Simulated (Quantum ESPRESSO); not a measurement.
# MgO, rock salt type, strained in the (001) plane: a series in biaxial strain in the plane, part 4 of 5

Wanted: a table for MgO, rock salt type, strained in the (001) plane against biaxial strain in the plane, and what can be fitted to it.

Quantum ESPRESSO 7.5; plane-wave DFT, PBE, GBRV ultrasoft pseudopotentials.

So far. Step 2 (Variable-cell relaxation of the reference):  The last row is no step: it is a fresh SCF in the final cell with a new plane-wave basis, +0 meV from the row before. Step 3 (Relaxing cell and ions, -4 %):  The last row is no step: it is a fresh SCF in the final cell with a new plane-wave basis, -2 meV from the row before.

**6. Relaxing cell and ions, -3 %**

Input file m1.relax.in:

```
&control
  prefix = 'm1.relax'
  outdir = './out'
  pseudo_dir = './pseudo'
  nstep = 40
  forc_conv_thr = 0.001
  calculation = 'vc-relax'
/
&system
  ibrav = 0
  nat = 4
  ntyp = 2
  ecutwfc = 50
  ecutrho = 250
  occupations = 'fixed'
/
&electrons
  conv_thr = 1e-10
  mixing_beta = 0.6
  electron_maxstep = 120
/
&ions
/
&cell
  cell_dofree = 'z'
  press_conv_thr = 0.3
/
ATOMIC_SPECIES
  Mg  24.3050  mg_pbe_v1.4.uspp.F.UPF
  O   15.9990  o_pbe_v1.2.uspp.F.UPF
CELL_PARAMETERS angstrom
  2.91719660751000 0.00000000000000 0.00000000000000
  0.00000000000000 2.91719660751000 0.00000000000000
  0.00000000000000 0.00000000000000 4.25313238300000
ATOMIC_POSITIONS crystal
  Mg  0.000000000000 0.000000000000 0.000000000000
  O   0.500000000000 0.500000000000 0.000000000000
  Mg  0.500000000000 0.500000000000 0.500000000000
  O   0.000000000000 0.000000000000 0.500000000000
K_POINTS automatic
  8 8 6 0 0 0
```

The run is started by

```bash
$ OMP_NUM_THREADS=1 mpirun -n 4 pw.x -nk 4 -in m1.relax.in > m1.relax.out
```

The log of the run:

```text
[banner, memory and clock lines left out]
Program PWSCF v.7.5 starts
[...]
Message from routine setup:
[...]
number of electrons       =        32.00
     number of Kohn-Sham states=           16
     kinetic-energy cutoff     =      50.0000  Ry
     charge density cutoff     =     250.0000  Ry
[...]
number of k points=    60
[...]
Dense  grid:    16241 G-vectors     FFT dimensions: (  27,  27,  45)
[...]
Starting wfcs are   18 randomized atomic wfcs
[...]
estimated scf accuracy    <       0.79403218 Ry
[...]
estimated scf accuracy    <       0.31896827 Ry
[...]
estimated scf accuracy    <       0.00611079 Ry
[...]
estimated scf accuracy    <       0.00156484 Ry
[...]
estimated scf accuracy    <       0.00018771 Ry
[...]
estimated scf accuracy    <       0.00000505 Ry
[...]
estimated scf accuracy    <       0.00000618 Ry
[...]
estimated scf accuracy    <          9.1E-09 Ry
[...]
estimated scf accuracy    <       0.00000005 Ry
[...]
estimated scf accuracy    <          1.4E-10 Ry
[...]
estimated scf accuracy    <          5.2E-10 Ry
[...]
highest occupied level (ev):     8.2509
!    total energy              =    -315.74120429 Ry
     estimated scf accuracy    <          2.0E-11 Ry
[...]
one-electron contribution =    -170.79637206 Ry
     hartree contribution      =      95.60900300 Ry
     xc contribution           =     -49.05492579 Ry
     ewald contribution        =    -191.49890944 Ry
     convergence has been achieved in  12 iterations
[...]
Total force =     0.000000     Total SCF correction =     0.000000
[...]
estimated scf accuracy    <       0.00002486 Ry
[...]
estimated scf accuracy    <       0.00000265 Ry
[...]
estimated scf accuracy    <       0.00000003 Ry
[...]
estimated scf accuracy    <          7.5E-09 Ry
[...]
estimated scf accuracy    <          7.1E-10 Ry
[...]
highest occupied level (ev):     8.1392
!    total energy              =    -315.74191077 Ry
     estimated scf accuracy    <          1.3E-11 Ry
[...]
one-electron contribution =    -171.83727445 Ry
     hartree contribution      =      95.96866477 Ry
     xc contribution           =     -49.03575709 Ry
     ewald contribution        =    -190.83754400 Ry
     convergence has been achieved in   6 iterations
[...]
Total force =     0.000000     Total SCF correction =     0.000000
[...]
estimated scf accuracy    <       0.00002770 Ry
[...]
estimated scf accuracy    <       0.00000296 Ry
[...]
estimated scf accuracy    <       0.00000004 Ry
[...]
estimated scf accuracy    <       0.00000001 Ry
[...]
estimated scf accuracy    <          2.4E-09 Ry
[...]
estimated scf accuracy    <          4.3E-11 Ry
[...]
estimated scf accuracy    <          7.9E-12 Ry
[...]
estimated scf accuracy    <          4.5E-12 Ry
[...]
highest occupied level (ev):     8.0201
!    total energy              =    -315.74219873 Ry
     estimated scf accuracy    <          3.3E-13 Ry
[...]
one-electron contribution =    -172.97025645 Ry
     hartree contribution      =      96.36539931 Ry
     xc contribution           =     -49.01602240 Ry
     ewald contribution        =    -190.12131920 Ry
     convergence has been achieved in   9 iterations
[...]
Total force =     0.000000     Total SCF correction =     0.000000
[...]
estimated scf accuracy    <       0.00000049 Ry
[...]
estimated scf accuracy    <       0.00000005 Ry
[...]
estimated scf accuracy    <          1.4E-09 Ry
[...]
estimated scf accuracy    <          2.4E-10 Ry
[...]
estimated scf accuracy    <          3.1E-11 Ry
[...]
highest occupied level (ev):     8.0043
!    total energy              =    -315.74220317 Ry
     estimated scf accuracy    <          3.6E-13 Ry
[...]
one-electron contribution =    -173.12288883 Ry
     hartree contribution      =      96.41924239 Ry
     xc contribution           =     -49.01344735 Ry
     ewald contribution        =    -190.02510938 Ry
     convergence has been achieved in   6 iterations
[...]
Total force =     0.000000     Total SCF correction =     0.000000
[...]
number of electrons       =        32.00
     number of Kohn-Sham states=           16
     kinetic-energy cutoff     =      50.0000  Ry
     charge density cutoff     =     250.0000  Ry
[...]
number of k points=    60
[...]
Dense  grid:    16697 G-vectors     FFT dimensions: (  27,  27,  45)
[...]
Starting wfcs are   18 randomized atomic wfcs
[...]
estimated scf accuracy    <       0.75714761 Ry
[...]
estimated scf accuracy    <       0.28725572 Ry
[...]
estimated scf accuracy    <       0.00533635 Ry
[...]
estimated scf accuracy    <       0.00152271 Ry
[...]
estimated scf accuracy    <       0.00039927 Ry
[...]
estimated scf accuracy    <       0.00000661 Ry
[...]
estimated scf accuracy    <       0.00000174 Ry
[...]
estimated scf accuracy    <       0.00000001 Ry
[...]
estimated scf accuracy    <       0.00000003 Ry
[...]
estimated scf accuracy    <          8.4E-10 Ry
[...]
estimated scf accuracy    <          3.0E-10 Ry
[...]
highest occupied level (ev):     8.0043
!    total energy              =    -315.74231885 Ry
     estimated scf accuracy    <          1.9E-13 Ry
[...]
one-electron contribution =    -173.12285713 Ry
     hartree contribution      =      96.41908834 Ry
     xc contribution           =     -49.01344068 Ry
     ewald contribution        =    -190.02510938 Ry
     convergence has been achieved in  12 iterations
[...]
Total force =     0.000000     Total SCF correction =     0.000000
[...]
```

It took 15 s on 4 MPI ranks of AMD EPYC 9R14 (Zen 4), shared host; peak memory 0.34 GiB; 57 s of CPU time.

Step by step:

```tsv
step	energy less that of the first step (eV)	largest force (eV/Å)	volume (Å³)
1	0.0000	0.0000	36.19
2	-0.0096	0.0000	36.55
3	-0.0135	0.0000	36.93
4	-0.0136	0.0000	36.98
5	-0.0152	0.0000	36.98
```

```tsv
conventional cell, symmetrised	before	after	change
a (Å)	2.917	2.917	+0.0 %
b (Å)	2.917	2.917	+0.0 %
c (Å)	4.253	4.346	+2.2 %
volume (Å³/atom)	9.05	9.25	+2.2 %
```

Final coordinates:

```xyz
4
Lattice="2.9172 0.0000 0.0000 0.0000 2.9172 0.0000 0.0000 0.0000 4.3457" Properties=species:S:1:pos:R:3 pbc="T T T"
Mg    0.0000    0.0000    0.0000
O     1.4586    1.4586    0.0000
Mg    1.4586    1.4586    2.1728
O     0.0000    0.0000    2.1728
```

 The last row is no step: it is a fresh SCF in the final cell with a new plane-wave basis, -2 meV from the row before.

Read from the output:

| Quantity | Value |
| --- | --- |
| free energy | -4295.8931 eV |
| valence top, on the run's zero | 8.004 eV |

**7. Ground state, -3 %**

Input file m1.scf.in:

```
&control
  prefix = 'm1.scf'
  outdir = './out'
  pseudo_dir = './pseudo'
  calculation = 'scf'
  tprnfor = .true.
/
&system
  ibrav = 0
  nat = 4
  ntyp = 2
  ecutwfc = 40
  ecutrho = 200
  occupations = 'fixed'
  nbnd = 20
/
&electrons
  conv_thr = 1e-09
  mixing_beta = 0.6
  electron_maxstep = 120
/
ATOMIC_SPECIES
  Mg  24.3050  mg_pbe_v1.4.uspp.F.UPF
  O   15.9990  o_pbe_v1.2.uspp.F.UPF
CELL_PARAMETERS angstrom
  2.91719660800000 0.00000000000000 0.00000000000000
  0.00000000000000 2.91719660800000 0.00000000000000
  0.00000000000000 0.00000000000000 4.34569361600000
ATOMIC_POSITIONS crystal
  Mg  0.000000000000 0.000000000000 0.000000000000
  O   0.500000000000 0.500000000000 0.000000000000
  Mg  0.500000000000 0.500000000000 0.500000000000
  O   0.000000000000 0.000000000000 0.500000000000
K_POINTS automatic
  8 8 6 0 0 0
```

The run is started by

```bash
$ OMP_NUM_THREADS=1 mpirun -n 4 pw.x -nk 4 -in m1.scf.in > m1.scf.out
```

The log of the run:

```text
[banner, memory and clock lines left out]
Program PWSCF v.7.5 starts
[...]
Message from routine setup:
[...]
number of electrons       =        32.00
     number of Kohn-Sham states=           20
     kinetic-energy cutoff     =      40.0000  Ry
     charge density cutoff     =     200.0000  Ry
[...]
number of k points=    60
[...]
Dense  grid:    11989 G-vectors     FFT dimensions: (  25,  25,  40)
[...]
Starting wfcs are   18 randomized atomic wfcs +    2 random wfcs
[...]
estimated scf accuracy    <       0.76316211 Ry
[...]
estimated scf accuracy    <       0.33323267 Ry
[...]
estimated scf accuracy    <       0.00522679 Ry
[...]
estimated scf accuracy    <       0.00030507 Ry
[...]
estimated scf accuracy    <       0.00001476 Ry
[...]
estimated scf accuracy    <       0.00000090 Ry
[...]
estimated scf accuracy    <       0.00000009 Ry
[...]
estimated scf accuracy    <          1.7E-09 Ry
[...]
estimated scf accuracy    <          1.2E-09 Ry
[...]
highest occupied, lowest unoccupied level (ev):     8.0047   12.7944
!    total energy              =    -315.74127739 Ry
     estimated scf accuracy    <          1.9E-12 Ry
[...]
one-electron contribution =    -173.12657083 Ry
     hartree contribution      =      96.42466214 Ry
     xc contribution           =     -49.01425934 Ry
     ewald contribution        =    -190.02510936 Ry
     convergence has been achieved in  10 iterations
[...]
Total force =     0.000000     Total SCF correction =     0.000000
[...]
```

Elapsed: 4.3 s, on 4 MPI ranks; peak memory 0.29 GiB; 16 s of CPU time.

Numbers from this step:

| Item | Value |
| --- | --- |
| free energy | -4295.8789 eV |
| valence top, on the run's zero | 8.005 eV |
| conduction bottom, on the run's zero | 12.79 eV |
| gap by band count | 4.790 eV |

**8. Complex band structure, -3 %**

Input file m1.cbs.in:

```
&inputcond
  outdir = './out'
  prefixl = 'm1.scf'
  band_file = 'm1.cbs'
  ikind = 0
  ewind = 4.0
  epsproj = 1e-05
  nz1 = 7
  energy0 = 7.05
  denergy = -0.15
/
3
  0.00000000 0.00000000 1.00000000
  0.50000000 0.00000000 1.00000000
  0.50000000 0.50000000 1.00000000
55
```

The run is started by

```bash
$ OMP_NUM_THREADS=1 mpirun -n 4 pwcond.x -in m1.cbs.in > m1.cbs.out
```

The log of the run:

```text
[banner, memory and clock lines left out]
Program PWCOND v.7.5 starts
[citation notice left out]

[...]
./out/m1.scf.save/

     IMPORTANT: XC functional enforced from input :
     Exchange-correlation= PBE
                           (   1   4   3   4   0   0   0)
     Any further DFT definition will be discarded
     Please, verify this is what you really want

     Check: negative core charge=   -0.000003
     Reading collected, re-writing distributed wavefunctions

===== INPUT FILE containing the left lead =====

     GEOMETRY:

[...]
0.3570603  -0.0000000   6.9000000
 Left moving states:
   k1(2pi/a)   k2(2pi/a)   E-Ef (eV)
  -0.3570606  -0.0000000   6.9000000
[... further energies and points left out ...]
---  E-Ef =   -0.9000000  k =    0.5000000   0.5000000
---  ie =         54  ik =          3
 Nchannels of the left tip =            0
 Right moving states:
   k1(2pi/a)   k2(2pi/a)   E-Ef (eV)
 Left moving states:
   k1(2pi/a)   k2(2pi/a)   E-Ef (eV)

---  E-Ef =   -1.0500000  k =    0.5000000   0.5000000
---  ie =         55  ik =          3
 Nchannels of the left tip =            0
 Right moving states:
   k1(2pi/a)   k2(2pi/a)   E-Ef (eV)
 Left moving states:
   k1(2pi/a)   k2(2pi/a)   E-Ef (eV)

[...]
```

The job ended after 18 s (4 MPI ranks; peak memory 0.24 GiB; 71 s of CPU time).

K across = (0, 0) in the cell's reciprocal vectors; values within 0.0025 1/Å of each other count once, columns are sorted by size at each energy, a dash where no further value was kept. Table of Im kz of the slowest decaying states by energy, zero at the highest filled level of the SCF mesh:

```tsv
energy (eV)	decay 1 (Å⁻¹)	decay 2 (Å⁻¹)	decay 3 (Å⁻¹)
-1.05	1.10	1.68	2.11
-0.90	1.10	1.67	2.10
-0.60	1.10	1.64	2.09
-0.45	1.09	1.63	2.08
-0.15	1.09	1.60	2.06
0.00	0.014	0.227	1.08
0.30	0.163	0.453	1.08
0.45	0.196	0.521	1.07
0.75	0.242	0.622	1.06
0.90	0.259	0.661	1.06
1.20	0.286	0.726	1.05
1.35	0.296	0.753	1.05
1.65	0.311	0.799	1.04
1.80	0.316	0.818	1.03
1.95	0.32	0.836	1.03
2.25	0.324	0.867	1.02
2.40	0.324	0.881	1.01
2.70	0.32	0.904	1
2.85	0.316	0.914	0.994
3.15	0.305	0.933	0.982
3.30	0.297	0.941	0.975
3.60	0.277	0.955	0.962
3.75	0.264	0.955	0.96
4.05	0.231	0.941	0.971
4.20	0.21	0.934	0.975
4.35	0.184	0.927	0.979
4.65	0.107	0.911	0.986
4.80	0.903	0.989	1.12
5.10	0.887	0.993	1.09
5.25	0.878	0.994	1.07
5.55	0.861	0.996	1.03
5.70	0.851	0.997	1.01
6.00	0.833	0.969	0.997
6.15	0.823	0.948	0.997
6.45	0.802	0.905	0.995
6.60	0.792	0.882	0.994
6.90	0.769	0.835	0.991
7.05	0.758	0.811	0.99
```

**9. Variable-cell relaxation, 3 %**

Input file m7.relax.in:

```
&control
  prefix = 'm7.relax'
  outdir = './out'
  pseudo_dir = './pseudo'
  nstep = 40
  forc_conv_thr = 0.001
  calculation = 'vc-relax'
/
&system
  ibrav = 0
  nat = 4
  ntyp = 2
  ecutwfc = 50
  ecutrho = 250
  occupations = 'fixed'
/
&electrons
  conv_thr = 1e-10
  mixing_beta = 0.6
  electron_maxstep = 120
/
&ions
/
&cell
  cell_dofree = 'z'
  press_conv_thr = 0.3
/
ATOMIC_SPECIES
  Mg  24.3050  mg_pbe_v1.4.uspp.F.UPF
  O   15.9990  o_pbe_v1.2.uspp.F.UPF
CELL_PARAMETERS angstrom
  3.09764175849000 0.00000000000000 0.00000000000000
  0.00000000000000 3.09764175849000 0.00000000000000
  0.00000000000000 0.00000000000000 4.25313238300000
ATOMIC_POSITIONS crystal
  Mg  0.000000000000 0.000000000000 0.000000000000
  O   0.500000000000 0.500000000000 0.000000000000
  Mg  0.500000000000 0.500000000000 0.500000000000
  O   0.000000000000 0.000000000000 0.500000000000
K_POINTS automatic
  8 8 6 0 0 0
```

The run is started by

```bash
$ OMP_NUM_THREADS=1 mpirun -n 4 pw.x -nk 4 -in m7.relax.in > m7.relax.out
```

The log of the run:

```text
[banner, memory and clock lines left out]
Program PWSCF v.7.5 starts
[...]
Message from routine setup:
[...]
number of electrons       =        32.00
     number of Kohn-Sham states=           16
     kinetic-energy cutoff     =      50.0000  Ry
     charge density cutoff     =     250.0000  Ry
[...]
number of k points=    60
[...]
Dense  grid:    18353 G-vectors     FFT dimensions: (  30,  30,  45)
[...]
Starting wfcs are   18 randomized atomic wfcs
[...]
estimated scf accuracy    <       0.80420792 Ry
[...]
estimated scf accuracy    <       0.42346598 Ry
[...]
estimated scf accuracy    <       0.00643281 Ry
[...]
estimated scf accuracy    <       0.00231639 Ry
[...]
estimated scf accuracy    <       0.00033849 Ry
[...]
estimated scf accuracy    <       0.00001013 Ry
[...]
estimated scf accuracy    <       0.00000523 Ry
[...]
estimated scf accuracy    <       0.00000040 Ry
[...]
estimated scf accuracy    <          2.5E-09 Ry
[...]
estimated scf accuracy    <       0.00000003 Ry
[...]
estimated scf accuracy    <          7.6E-09 Ry
[...]
highest occupied level (ev):     6.8264
!    total energy              =    -315.74306257 Ry
     estimated scf accuracy    <          1.7E-11 Ry
[...]
one-electron contribution =    -182.46132308 Ry
     hartree contribution      =      99.51870866 Ry
     xc contribution           =     -48.80917964 Ry
     ewald contribution        =    -183.99126850 Ry
     convergence has been achieved in  12 iterations
[...]
Total force =     0.000000     Total SCF correction =     0.000000
[...]
estimated scf accuracy    <       0.00002034 Ry
[...]
estimated scf accuracy    <       0.00000234 Ry
[...]
estimated scf accuracy    <       0.00000031 Ry
[...]
estimated scf accuracy    <          6.2E-09 Ry
[...]
estimated scf accuracy    <          8.3E-10 Ry
[...]
highest occupied level (ev):     6.9279
!    total energy              =    -315.74370184 Ry
     estimated scf accuracy    <          4.4E-11 Ry
[...]
one-electron contribution =    -181.69893976 Ry
     hartree contribution      =      99.27166295 Ry
     xc contribution           =     -48.82744635 Ry
     ewald contribution        =    -184.48897868 Ry
     convergence has been achieved in   6 iterations
[...]
Total force =     0.000000     Total SCF correction =     0.000000
[...]
estimated scf accuracy    <       0.00002628 Ry
[...]
estimated scf accuracy    <       0.00000312 Ry
[...]
estimated scf accuracy    <       0.00000052 Ry
[...]
estimated scf accuracy    <          6.7E-09 Ry
[...]
estimated scf accuracy    <          1.2E-09 Ry
[...]
estimated scf accuracy    <          6.1E-11 Ry
[...]
estimated scf accuracy    <          1.5E-11 Ry
[...]
estimated scf accuracy    <          6.6E-12 Ry
[...]
highest occupied level (ev):     7.0413
!    total energy              =    -315.74396461 Ry
     estimated scf accuracy    <          2.4E-13 Ry
[...]
one-electron contribution =    -180.87022225 Ry
     hartree contribution      =      99.00778457 Ry
     xc contribution           =     -48.84835130 Ry
     ewald contribution        =    -185.03317563 Ry
     convergence has been achieved in   9 iterations
[...]
Total force =     0.000000     Total SCF correction =     0.000000
[...]
estimated scf accuracy    <       0.00000002 Ry
[...]
estimated scf accuracy    <          2.8E-09 Ry
[...]
estimated scf accuracy    <          5.5E-10 Ry
[...]
estimated scf accuracy    <          5.4E-12 Ry
[...]
estimated scf accuracy    <          1.1E-12 Ry
[...]
highest occupied level (ev):     7.0445
!    total energy              =    -315.74396480 Ry
     estimated scf accuracy    <          1.5E-14 Ry
[...]
one-electron contribution =    -180.84670770 Ry
     hartree contribution      =      99.00037429 Ry
     xc contribution           =     -48.84896255 Ry
     ewald contribution        =    -185.04866885 Ry
     convergence has been achieved in   6 iterations
[...]
Total force =     0.000000     Total SCF correction =     0.000000
[...]
number of electrons       =        32.00
     number of Kohn-Sham states=           16
     kinetic-energy cutoff     =      50.0000  Ry
     charge density cutoff     =     250.0000  Ry
[...]
number of k points=    60
[...]
Dense  grid:    18095 G-vectors     FFT dimensions: (  30,  30,  40)
[...]
Starting wfcs are   18 randomized atomic wfcs
[...]
estimated scf accuracy    <       0.76027541 Ry
[...]
estimated scf accuracy    <       0.34425245 Ry
[...]
estimated scf accuracy    <       0.00551254 Ry
[...]
estimated scf accuracy    <       0.00193350 Ry
[...]
estimated scf accuracy    <       0.00052800 Ry
[...]
estimated scf accuracy    <       0.00000702 Ry
[...]
estimated scf accuracy    <       0.00000419 Ry
[...]
estimated scf accuracy    <       0.00000071 Ry
[...]
estimated scf accuracy    <       0.00000003 Ry
[...]
estimated scf accuracy    <          4.7E-09 Ry
[...]
estimated scf accuracy    <          5.6E-10 Ry
[...]
estimated scf accuracy    <          2.3E-11 Ry
[...]
estimated scf accuracy    <          3.3E-12 Ry
[...]
highest occupied level (ev):     7.0445
!    total energy              =    -315.74386944 Ry
     estimated scf accuracy    <          2.5E-13 Ry
[...]
one-electron contribution =    -180.84682936 Ry
     hartree contribution      =      99.00059793 Ry
     xc contribution           =     -48.84896917 Ry
     ewald contribution        =    -185.04866885 Ry
     convergence has been achieved in  14 iterations
[...]
Total force =     0.000000     Total SCF correction =     0.000000
[...]
```

Run time: 21 s. Hardware: 4 MPI ranks; peak memory 0.35 GiB.

Relaxation path:

```tsv
step	energy less that of the first step (eV)	largest force (eV/Å)	volume (Å³)
1	0.0000	0.0000	40.81
2	-0.0087	0.0000	40.46
3	-0.0123	0.0000	40.07
4	-0.0123	0.0000	40.06
5	-0.0110	0.0000	40.06
```

```tsv
conventional cell, symmetrised	before	after	change
a (Å)	3.098	3.098	-0.0 %
b (Å)	3.098	3.098	-0.0 %
c (Å)	4.253	4.175	-1.8 %
volume (Å³/atom)	10.20	10.02	-1.8 %
```

The relaxed structure:

```xyz
4
Lattice="3.0976 0.0000 0.0000 0.0000 3.0976 0.0000 0.0000 0.0000 4.1751" Properties=species:S:1:pos:R:3 pbc="T T T"
Mg    0.0000    0.0000    0.0000
O     1.5488    1.5488    0.0000
Mg    1.5488    1.5488    2.0876
O     0.0000    0.0000    2.0876
```

 The last row is no step: it is a fresh SCF in the final cell with a new plane-wave basis, +1 meV from the row before.

Read from the output:

| Quantity | Value |
| --- | --- |
| free energy | -4295.9142 eV |
| valence top, on the run's zero | 7.045 eV |

(Part 4 of 5 ends here.)

[Logs are printed without paths, hosts, clocks, repeated set-up lines and the standing remarks that a program may print on its own settings, such as how far it seeks lower states.]

[Hosts, paths, dates, database ids (printed as entryN), source tags and the programs' standing remarks are cut or masked in the printed files.]

[Maps of the electrostatic potential energy from the unnamed code leave out the sawtooth potential of an applied field or a dipole correction, so their vacuum need not be flat; planar profiles and work functions include it.]
